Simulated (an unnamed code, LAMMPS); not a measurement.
# A frame of glassy nearly rigid 60TiO2-40SiO2 (mol %) from 1500 K (141 atoms): where an added charge goes, part 2 of 4

Does an extra electron or hole in a frame of glassy nearly rigid 60TiO2-40SiO2 (mol %) from 1500 K (141 atoms) stay spread out, or do the atoms trap it?

unnamed code; Kohn-Sham DFT, revPBE, PAW (set soft_2), plane waves.

The cell: 28 Ti, 19 Si and 94 O. The starting topology of bonds comes from the classical model. The Brillouin zone is sampled at Γ only, in a cell whose shortest periodic width is 13 Å.

So far. Step 2 (Single point at the start): The r.m.s. force at the start is 2.2 eV/Å. Step 3 (Relaxation): The relaxation converged after 14 steps, 32.4 eV below its start, with a largest force component of 0.014 eV/Å.

### Step 4. Single point at the relaxed geometry

The electronic structure is read at the final geometry, in a run of its own.

Contents of input.yaml:

```yaml
crystal:
  lattice:
    - [12.90086, 0.0, 0.0]
    - [0.0, 12.90086, 0.0]
    - [0.0, 0.0, 12.90086]
  atoms:
    - { symbol: Ti, position: [0.51071, 0.93008, 0.81153] }
    - { symbol: Ti, position: [0.81306, 0.68548, 0.69407] }
    - { symbol: Ti, position: [0.49572, 0.13026, 0.0918] }
    - { symbol: Ti, position: [0.32771, 0.86198, 0.31644] }
    - { symbol: Ti, position: [0.68296, 0.27602, 0.92453] }
    - { symbol: Ti, position: [0.91359, 0.80749, 0.28561] }
    [... 129 atom lines left out ...]
    - { symbol: O, position: [0.41725, 0.05292, 0.79121] }
    - { symbol: O, position: [0.12566, 0.18722, 0.67788] }
    - { symbol: O, position: [0.88953, 0.00402, 0.75356] }
    - { symbol: O, position: [0.60174, 0.51746, 0.65917] }
    - { symbol: O, position: [0.21023, 0.99194, 0.91566] }
    - { symbol: O, position: [0.4336, 0.00623, 0.08985] }
kpoints:
  mp_grid: { grid: [1, 1, 1] }
hamiltonian:
  xc: revpbe
scf:
  occupations: { method: gaussian, width: 0.05 }
output:
  forces: true
  stress: true
  populations: true
  dos:
    method: { smearing: { sigma: 0.15 } }
    de: 0.1
    projected: { site_lists: { O: [O], Si: [Si], Ti: [Ti] } }
  eigenvalues: true
  write_density: true
  write_potential: true
  volumetric_format: npy
```

Started as:

```sh
> dft run input.yaml --threads 8 --pin off --max-ram 15872MiB --backend cpu --events-out ev --progress --plain --runs-dir out
```

Numbers of over 12 decimals in the logs are rounded to 6 here.

What it wrote:

```text
[...]
Crystal: 141 atoms, lattice volume = 2147.118 Å³
Basis set: ecut = 420 eV, 41923 PW (Γ), exchange–correlation on 180×180×180 points (8 copies of the dense FFT grid, shifted against one another)
Bands: 629, of which v1, the nominal top of the filled ones, is band 488 counted from 1 (487 counted from 0)
Symmetry: 1 space group operations
[...]
k-points: 1
[...]
SCF iter   1: F=—  HF=-135830.131222 eV  |F-HF|=—  |Δ(HF+E_count)|=         —  Δρ=4.48e-3  dr2=5.70e-1  ethr=1.77e-3  ⟨swp⟩=6.0  Hψ=2434  notcnv=0  defer=49
[...]
SCF iter  13: F=-135830.087376 eV  HF=-135830.087376 eV  |F-HF|=4.66e-9  |Δ(HF+E_count)|=   8.93e-8  Δρ=1.42e-6  dr2=5.22e-8  ethr=1.02e-11  ⟨swp⟩=16.0  Hψ=4393  notcnv=0
SCF 1 converged in 13 iterations: F = -135830.087376 eV  dr2 = 5.22e-8
[...]
WARN: The input density's exchange-correlation potential varies sharply where the density is thin. Do not read a vacuum level from v_tot or v_xc, or from such a field of the output density. On a cell that repeats whose density bears no net charge and no dipole along the vacuum's axis use v_es (v_loc + v_h of the components); [...]
SCF converged after 13 iterations
Free energy (F): -135830.087376 eV
[...]
Internal energy: -135830.087376 eV  (E = F + TS)
E sigma→0 (E₀):  -135830.087376 eV
Fermi energy:    4.384769 eV
[...]
--- Forces (eV/Å), atoms counted from 1 ---
  atom   1  Ti     0.01297874    -0.00126803     0.00169265
  atom   2  Ti     0.01338540    -0.00420969    -0.00069936
  atom   3  Ti    -0.00046471    -0.00454432    -0.00331277
  atom   4  Ti     0.00116294     0.00044002     0.00277407
  atom   5  Ti    -0.00468754     0.00645725     0.00575601
  atom   6  Ti     0.00296238     0.00406520     0.00024754
  atom   7  Ti    -0.00104322    -0.00071240     0.00761724
  atom   8  Ti    -0.00307297     0.00107224     0.00228773
  atom   9  Ti    -0.00100234    -0.00037310    -0.00241820
  atom  10  Ti    -0.00153049    -0.00038315    -0.00089068
  atom  11  Ti     0.00313446    -0.00041877    -0.00309102
  atom  12  Ti    -0.00275490    -0.00271308     0.00148822
  atom  13  Ti    -0.00146702     0.00039943    -0.00326349
  atom  14  Ti    -0.00353556     0.00712866    -0.00455894
[...]
atom 140  O      0.00193835    -0.00033893     0.00140837
  atom 141  O     -0.00167152     0.00369961    -0.00104632
  max |Σ_I F_I| component: 1.10e-4 eV/Å
--- Stress (GPa, compression-positive) ---
        0.307065       0.204578       1.025392
        0.204577       1.313734       0.056583
        1.025392       0.056583       1.161138
  P = ⅓ Tr σ = 0.9273 GPa (9.273 kbar)
--- Band table (eV) ---
[...]
--- Löwdin populations: 141 sites ---
  site symbol       q [e]
     0     Ti     10.6260
     1     Ti     10.6134
     2     Ti     10.6042
[...]
140      O      6.6094
  spilling = 0.006803 (of n_electrons = 976.000000)
```

Run time: 38 s. Hardware: 8 threads of Arm Neoverse V2, shared host; peak memory 3.5 GiB; 4.9 min of CPU time.

The program notes that the exchange-correlation potential is rough where the density is thin.

The run gave:

| Item | Value |
| --- | --- |
| free energy | -135830.0874 eV |
| free energy per atom | -963.3340 eV/atom |
| SCF cycles | 13 |
| pressure | 0.9273 GPa |
| r.m.s. force component | 0.00339 eV/Å |
| longest force | 0.01548 eV/Å |
| Fermi energy | 4.385 eV |
| gap (highest filled to lowest empty level) | 2.517 eV |
| spilling of the projection | 0.006803 |

Löwdin charges by element and coordination (they lack the spilled electrons, 0.047 e an atom on average):

| element | coordination | atoms | mean charge (e) | spread | least | most |
| --- | --- | --- | --- | --- | --- | --- |
| O | all | 94 | -0.695 | 0.0695 | -0.818 | -0.548 |
| O | 2 | 86 | -0.689 | 0.0689 | -0.818 | -0.548 |
| O | 3 | 8 | -0.756 | 0.0402 | -0.799 | -0.678 |
| Si | all | 19 | 1.72 | 0.0196 | 1.69 | 1.76 |
| Ti | all | 28 | 1.40 | 0.0214 | 1.35 | 1.45 |
| Ti | 4 | 21 | 1.40 | 0.0225 | 1.35 | 1.45 |
| Ti | 5 | 6 | 1.40 | 0.0193 | 1.37 | 1.42 |
| Ti | 6 | 1 | 1.40 | 0 | 1.40 | 1.40 |

Density of states as counts of states in windows of 1 eV (from the Fermi level), total and the larger projections:

| from (eV) | to (eV) | total | O p | Ti d |
| --- | --- | --- | --- | --- |
| -10 | -9 | 9.6 | 6.3 | 0.1 |
| -9 | -8 | 10.1 | 6.7 | 0.3 |
| -8 | -7 | 17.2 | 11.5 | 1.1 |
| -7 | -6 | 39.3 | 28.8 | 3.1 |
| -6 | -5 | 63.5 | 46.6 | 8.3 |
| -5 | -4 | 136.4 | 104.4 | 24.3 |
| -4 | -3 | 125.0 | 106.5 | 13.1 |
| -3 | -2 | 130.0 | 119.6 | 6.7 |
| -2 | -1 | 33.1 | 31.4 | 0.9 |
| -1 | 1 | 0.0 | 0.0 | 0.0 |
| 1 | 2 | 32.4 | 3.3 | 27.7 |
| 2 | 3 | 95.8 | 13.7 | 75.3 |
| 3 | 4 | 80.8 | 15.8 | 56.3 |

Between -26 and -10 eV lie 188 more states.

The stored curve holds about 752 of the 976 electrons; the rest, give or take the few that broadening carries across the Fermi level, lie in deeper levels below its range.

The levels nearest the highest filled one (over half full), pooled over k-points and spins:

| level less the highest filled one (eV) | occupation |
| --- | --- |
| -0.454 | 2 |
| -0.437 | 2 |
| -0.233 | 2 |
| -0.209 | 2 |
| -0.0827 | 2 |
| 0 | 2 |
| 2.52 | 0 |
| 2.79 | 0 |
| 2.82 | 0 |
| 2.85 | 0 |
| 2.92 | 0 |
| 2.93 | 0 |

Electrostatic potential energy in the ab plane at fractional z = 0.097, with atoms of Ti and Si and O within 0.2 Å of it. With pseudopotentials it is smooth inside the atoms' cores, unlike the true potential.

Ten even steps from '0' (-35 eV) to '9' (10 eV), each cell a mean:
```
953588999999996226889999999999999999
998888899999998753468999875578999999
998888999999998410026745620026899999
999999999999998510026645510016899999
999999886668863354568998853358999999
999999741014610058889999988889999999
999999730002653489999999999999999999
999999853125899999999999999999999999
999999988788999999999999999999999999
999999999999999999999999899999999999
999999999999999999999983149999999999
999999999999998547876664369999999999
999999999999984002520026899999999999
999999999887666325510014899999999999
998888874462114788742236899999999999
987667875662113789887788999999999999
987556789886556799999999999888889999
987567899998830169999999997544578999
983038999999830047788999998754578999
886469999999986542236899999887777898
778899999999998510004899999999964687
778899999999998620025899999999998887
853599999999997445668999999999999998
710179999999993004889999999999999999
```
Columns run along a (12.9 Å; values clipped at the 3rd and 97th percentile), rows up along b (12.9 Å). Atoms in or near the plane, at fractional coordinates: Ti at (0.50, 0.13), Ti at (0.49, 0.87), Ti at (0.26, 0.73), Ti at (0.58, 0.44), Si at (0.74, 0.86), O at (0.06, 0.01), O at (0.40, 0.76), O at (0.44, 0.47), O at (0.40, 0.24), O at (0.43, 0.01).

Valence density in the ab plane at fractional z = 0.097, with atoms of Ti and Si and O within 0.2 Å of it. It is the smooth field of the valence electrons, not physical close to the nuclei.

Values in e/Å³, 13 rows by 16 columns, each cell a mean:
```
0.7 1.1 0.1 0.0 0.0 0.1 1.1 1.7 0.3 0.1 0.2 0.2 0.2 0.1 0.0 0.0
0.0 0.1 0.2 0.1 0.0 0.0 0.3 5.2 3.7 1.1 1.5 0.4 0.3 0.3 0.1 0.0
0.0 0.1 0.4 0.6 0.9 0.6 3.0 1.6 0.6 0.3 0.4 0.3 0.3 0.2 0.0 0.0
0.0 0.0 0.1 3.2 6.6 1.0 2.8 0.6 0.0 0.0 0.0 0.2 0.2 0.0 0.0 0.0
0.0 0.0 0.1 0.3 0.5 0.1 0.1 0.0 0.0 0.0 0.1 0.1 0.0 0.0 0.0 0.0
0.0 0.0 0.0 0.0 0.1 0.0 0.1 0.1 0.0 0.2 1.6 1.0 0.1 0.0 0.0 0.0
0.1 0.0 0.0 0.0 0.0 0.1 1.8 3.3 1.0 2.5 1.3 0.6 0.0 0.0 0.0 0.0
0.3 0.1 0.1 0.7 0.7 1.3 1.3 1.5 2.2 6.2 0.8 0.0 0.0 0.0 0.1 0.1
0.1 0.3 0.3 0.9 0.9 2.8 1.1 0.1 0.1 0.2 0.1 0.1 0.2 0.2 0.2 0.1
0.3 1.5 0.5 0.1 0.1 0.7 4.0 1.1 0.1 0.0 0.0 0.5 1.2 0.4 0.1 0.0
0.5 2.0 0.5 0.0 0.0 0.3 1.8 2.1 2.0 0.1 0.0 0.1 0.3 0.4 0.8 0.2
0.3 0.3 0.1 0.0 0.0 0.0 0.2 3.9 4.6 0.2 0.1 0.0 0.0 0.3 1.0 0.3
2.1 3.0 0.2 0.0 0.0 0.1 2.3 3.0 0.3 0.0 0.0 0.0 0.0 0.0 0.0 0.1
```
Columns run along a (12.9 Å), rows up along b (12.9 Å). Atoms in or near the plane, at fractional coordinates: Ti at (0.50, 0.13), Ti at (0.49, 0.87), Ti at (0.26, 0.73), Ti at (0.58, 0.44), Si at (0.74, 0.86), O at (0.06, 0.01), O at (0.40, 0.76), O at (0.44, 0.47), O at (0.40, 0.24), O at (0.43, 0.01).

Between filled and empty levels lie 2.52 eV (at Γ alone); a semilocal functional tends to put such gaps too low. In a disordered cell it changes from sample to sample, and tail or defect levels can set it. Mean Löwdin charges: O -0.70, Si +1.72, Ti +1.40 e (they miss 0.68 % of the electrons, so they add up to more than the cell's charge). The largest share in the top eV of filled states is O p (96 % of the projected weight), and in the lowest eV of empty states Ti d (85 % of the projected weight).

### Step 5. An extra electron, atoms held

The electron count changes by one with the atoms held: a vertical process, on a uniform background, with spin and a narrow Fermi–Dirac smearing. Its energy against the neutral cell hangs on the program's zero of potential.

Contents of input.yaml:

```yaml
crystal:
  lattice:
    - [12.90086, 0.0, 0.0]
    - [0.0, 12.90086, 0.0]
    - [0.0, 0.0, 12.90086]
  atoms:
    [... the 141 atom lines of step 4 ...]
total_charge: -1
kpoints:
  mp_grid: { grid: [1, 1, 1] }
hamiltonian:
  xc: revpbe
scf:
  occupations: { method: fermi_dirac, width: 0.01 }
  lower_state_search: "off"
output:
  forces: true
  stress: true
  populations: intrinsic
  dos:
    method: { smearing: { sigma: 0.15 } }
    de: 0.1
    projected: { site_lists: { O: [O], Si: [Si], Ti: [Ti] } }
  eigenvalues: true
  write_density: true
  write_potential: true
  volumetric_format: npy
magnetization:
  spin_polarized: true
  initial_magnetization: 1
```

What it wrote:

```text
[...]
Crystal: 141 atoms, lattice volume = 2147.118 Å³
Basis set: ecut = 420 eV, 41923 PW (Γ), exchange–correlation on 180×180×180 points (8 copies of the dense FFT grid, shifted against one another)
Bands: 630, of which v1, the nominal top of the filled ones, is band 489 counted from 1 (488 counted from 0)
Symmetry: 1 space group operations
[...]
k-points: 1
[...]
Starting moments: Σ|m| = 1 μB on 141 of 141 sites
[...]
SCF iter   1: F=—  HF=-135881.461241 eV  |F-HF|=—  |Δ(HF+E_count)|=         —  Δρ=3.92e-2 (↑3.92e-2 ↓3.87e-2)  dr2=2.52e2  dr2_m=1.24e-1  M=1.000 μB ∫|m|=1.062 μB  β_m=1.00  ethr=3.10e-3  ⟨swp⟩=6.0  Hψ=4692  notcnv=0  defer=242
[...]
spin=Collinear: Kerker preconditioning applied to the charge; magnetization (m = ρ↑ − ρ↓) channel mixes plain (no charge-response kernel on spin).
SCF iter   2: F=—  HF=-135852.368514 eV  |F-HF|=—  |Δ(HF+E_count)|=         —  Δρ=2.70e-2 (↑2.70e-2 ↓2.64e-2)  dr2=1.22e2  dr2_m=1.96e-1  M=0.810 μB ∫|m|=1.006 μB  β_m=0.30  ethr=3.10e-3  ⟨swp⟩=3.0  Hψ=2750  notcnv=0  defer=254
[...]
spin=Collinear: Resta preconditioning applied to the charge; magnetization (m = ρ↑ − ρ↓) channel mixes plain (no charge-response kernel on spin).
SCF iter   3: F=—  HF=-135835.230576 eV  |F-HF|=—  |Δ(HF+E_count)|=    1.71e1  Δρ=1.91e-2 (↑1.91e-2 ↓1.84e-2)  dr2=5.83e1  dr2_m=1.44e-1  M=0.999 μB ∫|m|=1.187 μB  β_m=0.30  ethr=3.10e-3  ⟨swp⟩=3.5  Hψ=2556  notcnv=0  defer=260
SCF iter   4: F=—  HF=-135824.804525 eV  |F-HF|=—  |Δ(HF+E_count)|=    1.04e1  Δρ=1.50e-2 (↑1.50e-2 ↓1.07e-2)  dr2=1.92e1  dr2_m=3.17e-1  M=0.999 μB ∫|m|=1.154 μB  β_m=0.30  ethr=3.10e-3  ⟨swp⟩=4.0  Hψ=3260  notcnv=0  defer=262
[...]
SCF iter   8: F=—  HF=-135823.855476 eV  |F-HF|=—  |Δ(HF+E_count)|=   1.58e-1  Δρ=3.41e-3 (↑3.41e-3 ↓2.43e-3)  dr2=9.97e-1  dr2_m=4.30e-2  M=0.977 μB ∫|m|=1.156 μB  β_m=0.30  ethr=2.28e-4  ⟨swp⟩=6.5  Hψ=1974  notcnv=0  defer=240
[...]
spin-set hold released at iteration 8 (site moments contracting): the magnetisation degrees of freedom join the quasi-Newton model from the next iteration; the mixer history was flushed
SCF iter   9: F=—  HF=-135823.930662 eV  |F-HF|=—  |Δ(HF+E_count)|=   7.52e-2  Δρ=4.62e-3 (↑4.62e-3 ↓2.05e-3)  dr2=1.78e0  dr2_m=6.89e-2  M=0.365 μB ∫|m|=0.622 μB  β_m=0.27  ethr=1.02e-4  ⟨swp⟩=6.5  Hψ=2961  notcnv=0  defer=229
SCF iter  10: F=—  HF=-135823.954131 eV  |F-HF|=—  |Δ(HF+E_count)|=   2.35e-2  Δρ=3.10e-3 (↑3.10e-3 ↓1.48e-3)  dr2=6.85e-1  dr2_m=4.38e-2  M=0.998 μB ∫|m|=1.177 μB  β_m=0.26  ethr=1.02e-4  ⟨swp⟩=7.5  Hψ=2484  notcnv=0  defer=230
[...]
SCF iter  28: F=-135824.194610 eV  HF=-135824.194610 eV  |F-HF|=7.53e-8  |Δ(HF+E_count)|=   1.29e-8  Δρ=1.25e-6 (↑1.25e-6 ↓3.95e-7)  dr2=9.58e-8  dr2_m=7.17e-9  M=0.998 μB ∫|m|=1.259 μB  β_m=0.36  ethr=1.02e-11  ⟨swp⟩=15.5  Hψ=8792  notcnv=0
SCF iter  29: F=-135824.194610 eV  HF=-135824.194610 eV  |F-HF|=8.27e-9  |Δ(HF+E_count)|=  9.31e-10  Δρ=4.41e-7 (↑4.41e-7 ↓2.10e-7)  dr2=1.09e-8  dr2_m=9.71e-10  M=0.998 μB ∫|m|=1.259 μB  ethr=9.80e-12  ⟨swp⟩=5.0  Hψ=5746  notcnv=0
SCF 1 converged in 29 iterations: F = -135824.194610 eV  dr2 = 1.09e-8
[...]
SCF converged after 29 iterations
Magnetization: 0.9976 μB (488.9988 up, 488.0012 down)
Absolute magnetization: 1.2558 μB (∫|ρ↑−ρ↓|, with the PAW one-centre terms)
[...]
Per-site moments (μB) at R_I (Å): [(0.145567, 0.745687), (0.011899, 0.750212), (0.039860, 0.738269), (0.00075745, 0.710296), (0.068267, 0.742637), [...]
Free energy (F): -135824.194610 eV
[...]
Internal energy: -135824.186977 eV  (E = F + TS)
E sigma→0 (E₀):  -135824.190794 eV
Entropy (-TS):   -0.007633 eV (-0.054 meV/atom)
Fermi energy:    6.043377 eV
[...]
Σ components = -135824.194610   (vs F -135824.194610, Δ=0.00e0)
--- Forces (eV/Å), atoms counted from 1 ---
  atom   1  Ti    -0.85596484     0.15574398    -0.01339886
  atom   2  Ti    -0.21617767     0.03803620     0.01882941
  atom   3  Ti     0.04981771    -0.19269886    -0.27194812
  atom   4  Ti     0.12680196     0.01175473    -0.11420372
[...]
atom 141  O     -0.02766127     0.06781960     0.04179070
  max |Σ_I F_I| component: 3.09e-5 eV/Å
--- Stress (GPa, compression-positive) ---
        0.391383       0.200876       1.068055
        0.200875       1.398285       0.065984
        1.068054       0.065984       1.290304
  P = ⅓ Tr σ = 1.0267 GPa (10.267 kbar)
--- Band table (eV) ---
[...]
--- intrinsic populations: 141 sites ---
  site symbol       q [e]    m [muB]
     0     Ti     10.6912     0.2388
     1     Ti     10.6392     0.0190
     2     Ti     10.6352     0.0627
[...]
140      O      6.6536    -0.0062
  spilling = 0.000000 (of n_electrons = 977.000000)
```

Run time: 2.3 min. Hardware: 8 threads; peak memory 6.1 GiB.

An extra electron, atoms held: the energy stands 5.89 eV above that of the reference, with a moment of 1.00 μB.

The levels nearest the highest filled one (over half full), pooled over k-points and spins:

| level less the highest filled one (eV) | occupation |
| --- | --- |
| -3.05 | 1 |
| -2.96 | 1 |
| -2.96 | 1 |
| 0 | 0.882 |
| 0.0411 | 0.11 |
| 0.0719 | 0.006 |
| 0.089 | 0.001 |
| 0.0905 | 0.001 |

Spin density in the ab plane at fractional z = 0.097, with atoms of Ti and Si and O within 0.2 Å of it.

Ten even steps from '0' (-0.59 × 1e-2 e/Å³) to '9' (4.01 × 1e-2 e/Å³), each cell a mean:
```
111111111111111001111111111111111111
111111111111111123211111111111111111
111111111111111269511111111111111111
111111111111111127721111111111111111
111111111111110111111111111111111111
111111111111110011111111111111111111
111111111111110111111111111111111111
111111111111111111111111111111111111
111111111111111111111111111111111111
111111111111111111111111111111111111
111111111111111111111111111111111111
111111111111111111113311111111111111
111111111111111000128921111111111111
111111111112221101128821111111111111
111111111112531111127721111111111111
111111111111222111112211111111111111
111111111111111111111111111111111111
111111111111110011111111111111111111
111111111111100011111111111111111111
111111111111111112211111111111111111
111111111111111249952111111111111111
111111111111111125621111111111111111
111111111111111111111111111111111111
111111111111111000111111111111111111
```
Columns run along a (12.9 Å), rows up along b (12.9 Å). Atoms in or near the plane, at fractional coordinates: Ti at (0.50, 0.13), Ti at (0.49, 0.87), Ti at (0.26, 0.73), Ti at (0.58, 0.44), Si at (0.74, 0.86), O at (0.06, 0.01), O at (0.40, 0.76), O at (0.44, 0.47), O at (0.40, 0.24), O at (0.43, 0.01).

(Continued in part 3 of 4.)

[Logs are printed without paths, hosts, clocks, repeated set-up lines and the standing remarks that a program may print on its own settings, such as how far it seeks lower states.]

[Hosts, paths, dates, database ids (printed as entryN), source tags and the programs' standing remarks are cut or masked in the printed files.]
